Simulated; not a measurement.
Records of electronic-structure calculations.

```cif
data_iro2
_symmetry_space_group_name_H-M 'P 1'
_symmetry_Int_Tables_number 1
_cell_length_a 3.1357
_cell_length_b 3.1357
_cell_length_c 19.7980
_cell_angle_alpha 90.000
_cell_angle_beta 90.000
_cell_angle_gamma 120.000
_cell_volume 168.58
loop_
_atom_site_label
_atom_site_type_symbol
_atom_site_fract_x
_atom_site_fract_y
_atom_site_fract_z
_atom_site_occupancy
O1 O 0.66667 0.33333 0.45459 1
Ir2 Ir 0.00000 0.00000 0.50000 1
O3 O 0.33333 0.66667 0.54541 1
_calc_subject '1T-IrO2 monolayer in a perpendicular field'
_calc_method 'plane-wave DFT, PBE-D3(BJ), built-in PAW (and 3 further levels or steps)'
_calc_program 'unnamed code'
_calc_settings_of_one_run 'cutoff 420 eV, 18×18×1 k-mesh, smearing width 0.05 eV, 1 layers, stack 1T-IrO2 monolayer, PAW set soft 2'
_calc_cost '10 runs, 2.8 min in all on 2 threads of AMD EPYC 7B13 (Zen 3), shared host (the runs of this entry)'
_calc_notes 'The program’s warnings: xc potential rough in thin density. There is no gap over 0.03 eV, with or without the field. The first relaxation ran with spin and lost its moment, and the later runs have none; other magnetic states were not tried. Spin-orbit coupling is left out, which matters for the bands of elements this heavy.'
_calc_gap_without_field 'none'
_calc_work_function_upper_face '6.31 eV'
_calc_equivalent_conductor_thickness_atoms_held '2.93 Å'
_calc_equivalent_conductor_thickness_atoms_relaxed '3.32 Å'
```

[Logs are printed without paths, hosts, clocks, repeated set-up lines and the standing remarks that a program may print on its own settings, such as how far it seeks lower states.]

[Hosts, paths, dates, database ids (printed as entryN), source tags and the programs' standing remarks are cut or masked in the printed files.]

[Maps of the electrostatic potential energy from the program leave out the sawtooth potential of an applied field or a dipole correction, so their vacuum need not be flat; planar profiles and work functions include it.]
